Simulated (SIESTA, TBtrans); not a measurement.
# 1,7-heptanedithiolate between adatoms on two Pt(111) faces, 3 x 3 cell: electron transport, part 2 of 2

Which level of theory is enough for the transmission of 1,7-heptanedithiolate between adatoms on two Pt(111) faces, 3 x 3 cell? The current runs along the third cell vector; the first and last atoms are layers of the leads.

SIESTA 5.4.2 and TBtrans 5.4.2; PBE, numerical atomic orbitals (DZP), PseudoDojo norm-conserving files converted to PSML; other levels are named step by step (the session's first sound run).

So far. Step 2 (The electrode): SIESTA lists orbital radii in bohr. The longest on the lead's atoms, 6.39 bohr, is 3.38 Å, so two such orbitals overlap up to 6.77 Å; the nearest atoms of layers two apart are 9.31 Å apart. The projectors of the pseudopotentials let the Hamiltonian reach a little farther than the overlap. Step 3 (The junction at zero bias, case PBE, DZP): This run is periodic; the leads' self-energies come in only at the next step.

### 4. T(E) at 0 V, case PBE, DZP

This step: PBE, numerical atomic orbitals (DZP), PseudoDojo norm-conserving files converted to PSML; Hamiltonian of the periodic cell between leads' self-energies (TBtrans 5.4.2).

With the Hamiltonian fixed, the transmission follows on an energy grid along the real axis; no further self-consistency is needed.

TBT.fdf reads:

```
TS.Voltage 0 eV
TBT.HS DEV.TSHS
%block TBT.k
  4 0 0 0.0
  0 4 0 0.0
  0 0 1 0.0
%endblock TBT.k
%block TBT.Contour.line
  from -1.02 eV to 1.02 eV
  delta 0.04 eV
  method mid-rule
%endblock TBT.Contour.line
TBT.T.Bulk true
TBT.DOS.Gf true
TBT.T.Eig 3
TBT.Elecs.Eta 0.0001 eV
%include DEV.fdf
```

Run with:

```sh
$ OMP_NUM_THREADS=1 mpirun -n 4 tbtrans TBT.fdf > dzp.tbt0.out
```

The program printed:

```text
[set-up: chosen lines alone; mixer, timer, moment and ruler lines and repeats of a warning are left out throughout]
                           *  WELCOME TO TBtrans  *
reinit: Reading from file TBT.fdf
reinit: System Label: DEV
tbt: Number of transport k-points = 10
tbt: Electronic temperature (reference)             =  300.0000 K
tbt: No applied bias
tbt:           >> Electrodes <<
tbt: >> Left
tbt:   Chemical shift                               =    0.000000 eV
tbt:   Electronic temperature                       =  300.000000 K
tbt:   Electrode self-energy imaginary Eta          =  0.1000E-03 eV
tbt: >> Right
tbt:   Chemical shift                               =    0.000000 eV
tbt:   Electronic temperature                       =  300.000000 K
tbt:   Electrode self-energy imaginary Eta          =  0.1000E-03 eV
ts:              >> TBtrans contour <<
 Left principal cell is perfect!
 Right principal cell is perfect!
Region (43): [A]-device
  [ 28 -- 70 ]
  [ 1 -- 27 ]
  [ 28 -- 35 ]
  [ 71 -- 97 ]
  [ 52 -- 70 ]
Region (4): [TRI] device region
tbt: [memory] sum of electrode and sparse: 62.108 MB
tbt: Estimated file size of DEV.TBT.nc: 3.126 MB
[...]
Currents (ensure entire Fermi function window):
Left -> Right, V [V] / I [A]:  0.00000     V /  0.00000     A
Left -> Right, V [V] / P [W]:  0.00000     V /  0.00000     W
```

Run time: 29 min. Hardware: 4 MPI ranks of Arm Neoverse V1, shared host; peak memory 0.7 GiB.

This step gave:

| Quantity | Value |
| --- | --- |
| transmission at the Fermi level | 0.01393 |
| open channels of the lead | 16.23 |
| conductance | 0.01369 G₀ |
| thermopower | 52.94 μV/K |

One spin. Table of transmission by energy, zero at the Fermi level:

| energy (eV) | transmission |
| --- | --- |
| -1.000 | 0.0427 |
| -0.920 | 0.0233 |
| -0.880 | 0.0143 |
| -0.800 | 0.0161 |
| -0.720 | 0.0206 |
| -0.640 | 0.0225 |
| -0.600 | 0.0261 |
| -0.520 | 0.0291 |
| -0.440 | 0.0357 |
| -0.360 | 0.0508 |
| -0.320 | 0.0686 |
| -0.280 | 0.0759 |
| -0.240 | 0.0687 |
| -0.160 | 0.0367 |
| -0.120 | 0.0269 |
| -0.040 | 0.0171 |
| 0.000 | 0.0139 |
| 0.040 | 0.00923 |
| 0.120 | 0.00483 |
| 0.160 | 0.00378 |
| 0.240 | 0.00274 |
| 0.320 | 0.00224 |
| 0.360 | 0.00184 |
| 0.440 | 0.00120 |
| 0.520 | 7.1e-4 |
| 0.600 | 5.2e-4 |
| 0.640 | 4.5e-4 |
| 0.720 | 3.4e-4 |
| 0.800 | 2.4e-4 |
| 0.880 | 1.8e-4 |
| 0.920 | 1.6e-4 |
| 1.000 | 1.3e-4 |

At the mean Fermi level; k in fractions of b1, b2. Transmission by k:

| k1 | k2 | weight | t |
| --- | --- | --- | --- |
| -0.25 | -8.54e-18 | 0.125 | 0.008286 |
| 0 | 0 | 0.0625 | 0.01583 |
| 0.5 | 1.71e-17 | 0.0625 | 0.00847 |
| -0.25 | 0.25 | 0.125 | 0.01566 |
| 0 | 0.25 | 0.125 | 0.008321 |
| 0.25 | 0.25 | 0.125 | 0.01279 |
| 0.5 | 0.25 | 0.125 | 0.02267 |
| -0.25 | 0.5 | 0.125 | 0.02256 |
| 0 | 0.5 | 0.0625 | 0.008531 |
| 0.5 | 0.5 | 0.0625 | 0.009402 |

One spin. Open channels of the lead against energy, zero at the Fermi level:

| energy (eV) | open channels of the lead |
| --- | --- |
| -1.000 | 16.8 |
| -0.960 | 17.6 |
| -0.880 | 16.5 |
| -0.840 | 15.0 |
| -0.800 | 14.6 |
| -0.720 | 13.9 |
| -0.680 | 13.9 |
| -0.640 | 13.9 |
| -0.560 | 13.9 |
| -0.520 | 13.9 |
| -0.440 | 16.8 |
| -0.400 | 15.7 |
| -0.360 | 16.5 |
| -0.280 | 17.6 |
| -0.240 | 17.6 |
| -0.200 | 17.0 |
| -0.120 | 18.5 |
| -0.080 | 17.3 |
| -0.040 | 16.6 |
| 0.000 | 16.2 |
| 0.040 | 13.2 |
| 0.080 | 12.9 |
| 0.120 | 11.8 |
| 0.200 | 11.6 |
| 0.240 | 9.18 |
| 0.280 | 7.68 |
| 0.360 | 7.68 |
| 0.400 | 8.43 |
| 0.440 | 8.98 |
| 0.520 | 7.68 |
| 0.560 | 6.93 |
| 0.640 | 6.19 |
| 0.680 | 6.19 |
| 0.720 | 6.19 |
| 0.800 | 5.81 |
| 0.840 | 5.81 |
| 0.880 | 5.81 |
| 0.960 | 5.81 |
| 1.000 | 5.81 |

Eigenchannel transmission, channel 1 against energy, zero at the Fermi level:

| energy (eV) | eigenchannel transmission, channel 1 |
| --- | --- |
| -1.000 | 0.0427 |
| -0.960 | 0.0356 |
| -0.880 | 0.0143 |
| -0.840 | 0.0103 |
| -0.800 | 0.0161 |
| -0.720 | 0.0206 |
| -0.680 | 0.0201 |
| -0.640 | 0.0225 |
| -0.560 | 0.0282 |
| -0.520 | 0.0291 |
| -0.440 | 0.0357 |
| -0.400 | 0.0341 |
| -0.360 | 0.0508 |
| -0.280 | 0.0759 |
| -0.240 | 0.0687 |
| -0.200 | 0.0523 |
| -0.120 | 0.0269 |
| -0.080 | 0.0222 |
| -0.040 | 0.0171 |
| 0.000 | 0.0139 |
| 0.040 | 0.00923 |
| 0.080 | 0.00638 |
| 0.120 | 0.00483 |
| 0.200 | 0.00306 |
| 0.240 | 0.00274 |
| 0.280 | 0.00264 |
| 0.360 | 0.00183 |
| 0.400 | 0.00139 |
| 0.440 | 0.00120 |
| 0.520 | 7.1e-4 |
| 0.560 | 6.2e-4 |
| 0.640 | 4.5e-4 |
| 0.680 | 3.9e-4 |
| 0.720 | 3.4e-4 |
| 0.800 | 2.4e-4 |
| 0.840 | 2.1e-4 |
| 0.880 | 1.8e-4 |
| 0.960 | 1.4e-4 |
| 1.000 | 1.3e-4 |

The conductance is 0.0137 G0. At the Fermi level one eigenchannel carries it, with T = 0.014 (means over the transverse mesh). The thermopower is positive, since T(E) falls through the Fermi level. By hand: With G0 = 2e²/h = 77.48 µS, G = 0.0137 × 77.48 µS = 1.06 µS, a resistance of 943 kΩ a cell. Mott's formula S = −(π²k²T/3e) d ln T/dE has the factor 7.33 µV/K × eV at 300 K; T(−0.05 eV) = 0.01840 and T(+0.05 eV) = 0.008519 give a slope of -7.70 per eV and S ≈ 56.4 µV/K, against 52.9 from the full integral.

### 5. Self-consistent junction, 0 V, case basis SZP

This step: PBE, numerical atomic orbitals (SZP), PseudoDojo norm-conserving files converted to PSML; periodic run of the junction (SIESTA 5.4.2).

Changed here: basis SZP. A smaller basis is cheaper as a rule and a larger one more complete; the conductance shows what that is worth. The electrode was run again at this level first.

DEV.fdf reads:

```
SystemLabel DEV
NumberOfAtoms 97
NumberOfSpecies 4
%block ChemicalSpeciesLabel
  1 78 Pt
  2 16 S
  3 1 H
  4 6 C
%endblock ChemicalSpeciesLabel
LatticeConstant 1.0 Ang
%block LatticeVectors
  8.421642 0.000000 0.000000
  4.210821 7.293356 0.000000
  0.000000 0.000000 33.390774
%endblock LatticeVectors
AtomicCoordinatesFormat Ang
%block AtomicCoordinatesAndAtomicSpecies
  0.000000 0.000000 1.146040 1
  1.403607 2.431119 1.146040 1
  2.807214 4.862237 1.146040 1
  2.807214 0.000000 1.146040 1
  4.210821 2.431119 1.146040 1
  5.614428 4.862237 1.146040 1
  5.614428 0.000000 1.146040 1
  7.018035 2.431119 1.146040 1
  8.421642 4.862237 1.146040 1
  1.403607 0.810373 3.438121 1
  2.807214 3.241491 3.438121 1
  4.210821 5.672610 3.438121 1
  4.210821 0.810373 3.438121 1
  5.614428 3.241491 3.438121 1
  7.018035 5.672610 3.438121 1
  7.018035 0.810373 3.438121 1
  8.421642 3.241491 3.438121 1
  9.825249 5.672610 3.438121 1
  2.807214 1.620746 5.730201 1
  4.210821 4.051864 5.730201 1
  5.614428 6.482983 5.730201 1
  5.614428 1.620746 5.730201 1
  7.018035 4.051864 5.730201 1
  8.421642 6.482983 5.730201 1
  8.421642 1.620746 5.730201 1
  9.825249 4.051864 5.730201 1
  11.228856 6.482983 5.730201 1
  4.210821 2.431119 7.793074 1
  3.402268 0.858161 9.340462 2
  5.341360 0.050193 10.498309 3
[... 61 atom lines left out ...]
  5.614428 1.620746 32.244734 1
  7.018035 4.051864 32.244734 1
  8.421642 6.482983 32.244734 1
  8.421642 1.620746 32.244734 1
  9.825249 4.051864 32.244734 1
  11.228856 6.482983 32.244734 1
%endblock AtomicCoordinatesAndAtomicSpecies
XC.Functional GGA
XC.Authors PBE
PAO.BasisSize SZP
PAO.EnergyShift 0.01 Ry
PAO.SplitNorm 0.15
Mesh.Cutoff 300 Ry
ElectronicTemperature 300 K
Spin non-polarized
MaxSCFIterations 200
SCF.MustConverge true
SCF.DM.Tolerance 0.0001
SCF.H.Tolerance 0.001 eV
SCF.Mixer.Method Pulay
SCF.Mixer.Weight 0.05
SCF.Mixer.History 10
WriteMullikenPop 1
%block kgrid.MonkhorstPack
  4 0 0 0.0
  0 4 0 0.0
  0 0 2 0.0
%endblock kgrid.MonkhorstPack
%block TS.Elecs
  Left
  Right
%endblock TS.Elecs
%block TS.Elec.Left
  HS ELEC.TSHS
  chemical-potential Left
  semi-inf-direction -A3
  electrode-position 1
  bulk false
  Eta 0.0001 eV
  Out-of-core true
  tbt.Out-of-core false
%endblock TS.Elec.Left
%block TS.Elec.Right
  HS ELEC.TSHS
  chemical-potential Right
  semi-inf-direction +A3
  electrode-position end -1
  bulk false
  Eta 0.0001 eV
  Out-of-core true
  tbt.Out-of-core false
%endblock TS.Elec.Right
%block TS.ChemPots
  Left
  Right
%endblock TS.ChemPots
%block TS.ChemPot.Left
  mu V/2
  contour.eq
    begin
      C-Left
      T-Left
    end
%endblock TS.ChemPot.Left
%block TS.Contour.C-Left
  part circle
  from -120.0 eV + V/2 to -10 kT + V/2
  points 40
  method g-legendre
%endblock TS.Contour.C-Left
%block TS.Contour.T-Left
  part tail
  from prev to inf
  points 10
  method g-fermi
%endblock TS.Contour.T-Left
%block TS.ChemPot.Right
  mu -V/2
  contour.eq
    begin
      C-Right
      T-Right
    end
%endblock TS.ChemPot.Right
%block TS.Contour.C-Right
  part circle
  from -120.0 eV - V/2 to -10 kT - V/2
  points 40
  method g-legendre
%endblock TS.Contour.C-Right
%block TS.Contour.T-Right
  part tail
  from prev to inf
  points 10
  method g-fermi
%endblock TS.Contour.T-Right
TS.Elecs.Neglect.Principal true
TS.Contours.Eq.Pole 2.5 eV
%block TS.Contours.nEq
  neq
%endblock TS.Contours.nEq
%block TS.Contour.nEq.neq
  part line
  from -|V|/2 - 5 kT to |V|/2 + 5 kT
  delta 0.02 eV
  method mid-rule
%endblock TS.Contour.nEq.neq
SaveElectrostaticPotential true
DM.UseSaveDM true
SolutionMethod diagon
TS.HS.Save true
```

Run with:

```sh
$ OMP_NUM_THREADS=1 mpirun -n 4 siesta DEV.fdf > szp.scf0.out
```

The program printed:

```text
[...]
initatomlists: Number of atoms, orbitals, and projectors:     97  1099  2530
siesta: k-grid: Number of k-points = 23
Attempting to read DM from file... Failed...
InitMesh: MESH = 80 x 80 x 360 = 2304000
[...]
iscf     Eharris(eV)        E_KS(eV)     FreeEng(eV)     dDmax    Ef(eV) dHmax(eV)
[...]
scf:   30  -264811.863646  -264811.863647  -264812.212267  0.000066 -3.407816  0.002097
   scf:   31  -264811.863648  -264811.863648  -264812.212268  0.000045 -3.407792  0.001375
   scf:   32  -264811.863653  -264811.863651  -264812.212268  0.000037 -3.407780  0.001058
   scf:   33  -264811.863658  -264811.863654  -264812.212269  0.000032 -3.407785  0.000447
[...]
SCF Convergence by DM+H criterion
max |DM_out - DM_in|         :     0.0000321363
max |H_out - H_in|      (eV) :     0.0004471958
SCF cycle converged after 33 iterations
siesta:         Total = -264811.863654
siesta:         Fermi =      -3.407785
dhscf: Vacuum level (max, mean) =    1.692515    1.259297 eV
Job completed
```

Elapsed: 25 min, on 4 MPI ranks; peak memory 1.6 GiB.

Numbers from this step:

- free energy: -264812.2123 eV
- Fermi energy: -3.408 eV
- orbitals: 1099

The largest force on an atom between the electrode layers is 2.7 eV/Å, so this geometry lies well off its minimum at this level.

### 6. Transmission at zero bias, case basis SZP

This step: PBE, numerical atomic orbitals (SZP), PseudoDojo norm-conserving files converted to PSML; Hamiltonian of the periodic cell between leads' self-energies (TBtrans 5.4.2).

TBT.fdf is that of step 4.

Run with:

```sh
$ OMP_NUM_THREADS=1 mpirun -n 4 tbtrans TBT.fdf > szp.tbt0.out
```

The program printed:

```text
[set-up: chosen lines alone; mixer, timer, moment and ruler lines and repeats of a warning are left out throughout]
                           *  WELCOME TO TBtrans  *
reinit: Reading from file TBT.fdf
reinit: System Label: DEV
tbt: Number of transport k-points = 10
tbt: Electronic temperature (reference)             =  300.0000 K
tbt: No applied bias
tbt:           >> Electrodes <<
tbt: >> Left
tbt:   Chemical shift                               =    0.000000 eV
tbt:   Electronic temperature                       =  300.000000 K
[...]
tbt:   Electronic temperature                       =  300.000000 K
tbt:   Electrode self-energy imaginary Eta          =  0.1000E-03 eV
ts:              >> TBtrans contour <<
 Left principal cell is perfect!
 Right principal cell is perfect!
Region (43): [A]-device
  [ 28 -- 70 ]
  [ 1 -- 27 ]
  [ 28 -- 35 ]
  [ 71 -- 97 ]
  [ 52 -- 70 ]
Region (4): [TRI] device region
tbt: [memory] sum of electrode and sparse: 33.395 MB
tbt: Estimated file size of DEV.TBT.nc: 2.162 MB
[...]
Currents (ensure entire Fermi function window):
Left -> Right, V [V] / I [A]:  0.00000     V /  0.00000     A
Left -> Right, V [V] / P [W]:  0.00000     V /  0.00000     W
```

It took 9.6 min on 4 MPI ranks; peak memory 0.43 GiB.

Numbers from this step:

```
transmission at the Fermi level : 0.007864
conductance                     : 0.007773 G₀
thermopower                     : 58.73 μV/K
```

One spin. Transmission against energy, zero at the Fermi level:

| energy (eV) | transmission |
| --- | --- |
| -1.000 | 0.0139 |
| -0.920 | 0.00892 |
| -0.880 | 0.00532 |
| -0.800 | 0.00473 |
| -0.720 | 0.00908 |
| -0.640 | 0.00956 |
| -0.600 | 0.0113 |
| -0.520 | 0.0141 |
| -0.440 | 0.0158 |
| -0.360 | 0.0239 |
| -0.320 | 0.0346 |
| -0.280 | 0.0404 |
| -0.240 | 0.0386 |
| -0.160 | 0.0223 |
| -0.120 | 0.0162 |
| -0.040 | 0.00978 |
| 0.000 | 0.00786 |
| 0.040 | 0.00496 |
| 0.120 | 0.00246 |
| 0.160 | 0.00192 |
| 0.240 | 0.00136 |
| 0.320 | 0.00111 |
| 0.360 | 8.9e-4 |
| 0.440 | 5.3e-4 |
| 0.520 | 3.4e-4 |
| 0.600 | 2.4e-4 |
| 0.640 | 2.2e-4 |
| 0.720 | 1.8e-4 |
| 0.800 | 1.4e-4 |
| 0.880 | 1.1e-4 |
| 0.920 | 9.5e-5 |
| 1.000 | 7.8e-5 |

The conductance is 0.00777 G0, 0.57 times that of the case PBE, DZP. At the Fermi level one eigenchannel carries it, with T = 0.0079 (means over the transverse mesh). The thermopower is positive, since T(E) falls through the Fermi level.

### 7. The ladder of levels

This step: transmission of one junction over levels of basis, functional and code, with cost (SIESTA post-processed).

The levels are set side by side. They share one geometry, unless a row names other leads, so they differ by the settings that each row names.

Times from shared hosts. Ladder, by row:

| level | program | T at E_F, sum over listed spins | conductance (G0) | r.m.s. of T(E) from the first row | core-minutes, all zero-bias steps |
| --- | --- | --- | --- | --- | --- |
| PBE, DZP | TBtrans | 0.01393 | 0.01369 | 0 | 377.6 |
| basis SZP | TBtrans | 0.007864 | 0.007773 | 0.01329 | 142.6 |

1e-10 stands for smaller values and for energies where a level's lead has no channel. The transmission by energy, zero at the Fermi level:

| energy (eV) | PBE, DZP | basis SZP |
| --- | --- | --- |
| -1.000 | 0.0427 | 0.0139 |
| -0.960 | 0.0356 | 0.0122 |
| -0.880 | 0.0143 | 0.00532 |
| -0.840 | 0.0103 | 0.00432 |
| -0.800 | 0.0161 | 0.00473 |
| -0.720 | 0.0206 | 0.00908 |
| -0.680 | 0.0201 | 0.00838 |
| -0.640 | 0.0225 | 0.00956 |
| -0.560 | 0.0282 | 0.0121 |
| -0.520 | 0.0291 | 0.0141 |
| -0.440 | 0.0357 | 0.0158 |
| -0.400 | 0.0341 | 0.0173 |
| -0.360 | 0.0508 | 0.0239 |
| -0.280 | 0.0759 | 0.0404 |
| -0.240 | 0.0687 | 0.0386 |
| -0.200 | 0.0523 | 0.0310 |
| -0.120 | 0.0269 | 0.0162 |
| -0.080 | 0.0222 | 0.0138 |
| -0.040 | 0.0171 | 0.00978 |
| 0.000 | 0.0139 | 0.00786 |
| 0.040 | 0.00923 | 0.00496 |
| 0.080 | 0.00638 | 0.00333 |
| 0.120 | 0.00483 | 0.00246 |
| 0.200 | 0.00306 | 0.00152 |
| 0.240 | 0.00274 | 0.00136 |
| 0.280 | 0.00264 | 0.00129 |
| 0.360 | 0.00184 | 8.9e-4 |
| 0.400 | 0.00139 | 6.8e-4 |
| 0.440 | 0.00120 | 5.3e-4 |
| 0.520 | 7.1e-4 | 3.4e-4 |
| 0.560 | 6.2e-4 | 3.0e-4 |
| 0.640 | 4.5e-4 | 2.2e-4 |
| 0.680 | 3.9e-4 | 2.0e-4 |
| 0.720 | 3.4e-4 | 1.8e-4 |
| 0.800 | 2.4e-4 | 1.4e-4 |
| 0.840 | 2.1e-4 | 1.2e-4 |
| 0.880 | 1.8e-4 | 1.1e-4 |
| 0.960 | 1.5e-4 | 8.6e-5 |
| 1.000 | 1.3e-4 | 7.8e-5 |

### 8. Summary of results

```yaml
conductance_pbe_dzp: 0.0137 G₀
conductance_basis_szp: 0.00777 G₀
```

In words: The conductance is 0.0137 G0 by PBE, DZP and spans 0.00777 (basis SZP) to 0.0137 G0 (PBE, DZP) over the 2 levels of the ladder counted here; side tests aren't counted. So the choice matters moderately. Among rungs that give a conductance the cost spans 143 to 378 core-minutes on shared hosts, where costs within about 30 % count as alike and the number of cycles enters too; no other level comes within 10 % of the conductance by PBE, DZP. The geometry stands as built, unrelaxed; at zero bias the first case bears forces up to 1.7 eV/Å on atoms away from the electrode layers. Semilocal functionals misplace molecular levels, as a rule towards the Fermi level. The lower face lies in the electrode layer itself, so the junction's own Hamiltonian is kept there and the leads enter by their self-energies alone. The transverse mesh and the energy step were not refined, so the conductance is not shown to be converged. Spin-orbit coupling is left out. Of the session's 7 records, 1 is not shown: repeated electrode runs and relaxations, cycles of the same form as earlier ones, some side tests of settings, or summaries that rest on unsound runs.

[Logs are printed without paths, hosts, clocks, repeated set-up lines and the standing remarks that a program may print on its own settings, such as how far it seeks lower states.]

[Hosts, paths, dates, database ids (printed as entryN), source tags and the programs' standing remarks are cut or masked in the printed files.]

[The hand estimate by Mott's formula is printed only where it lies within 25 % of the full integral.]
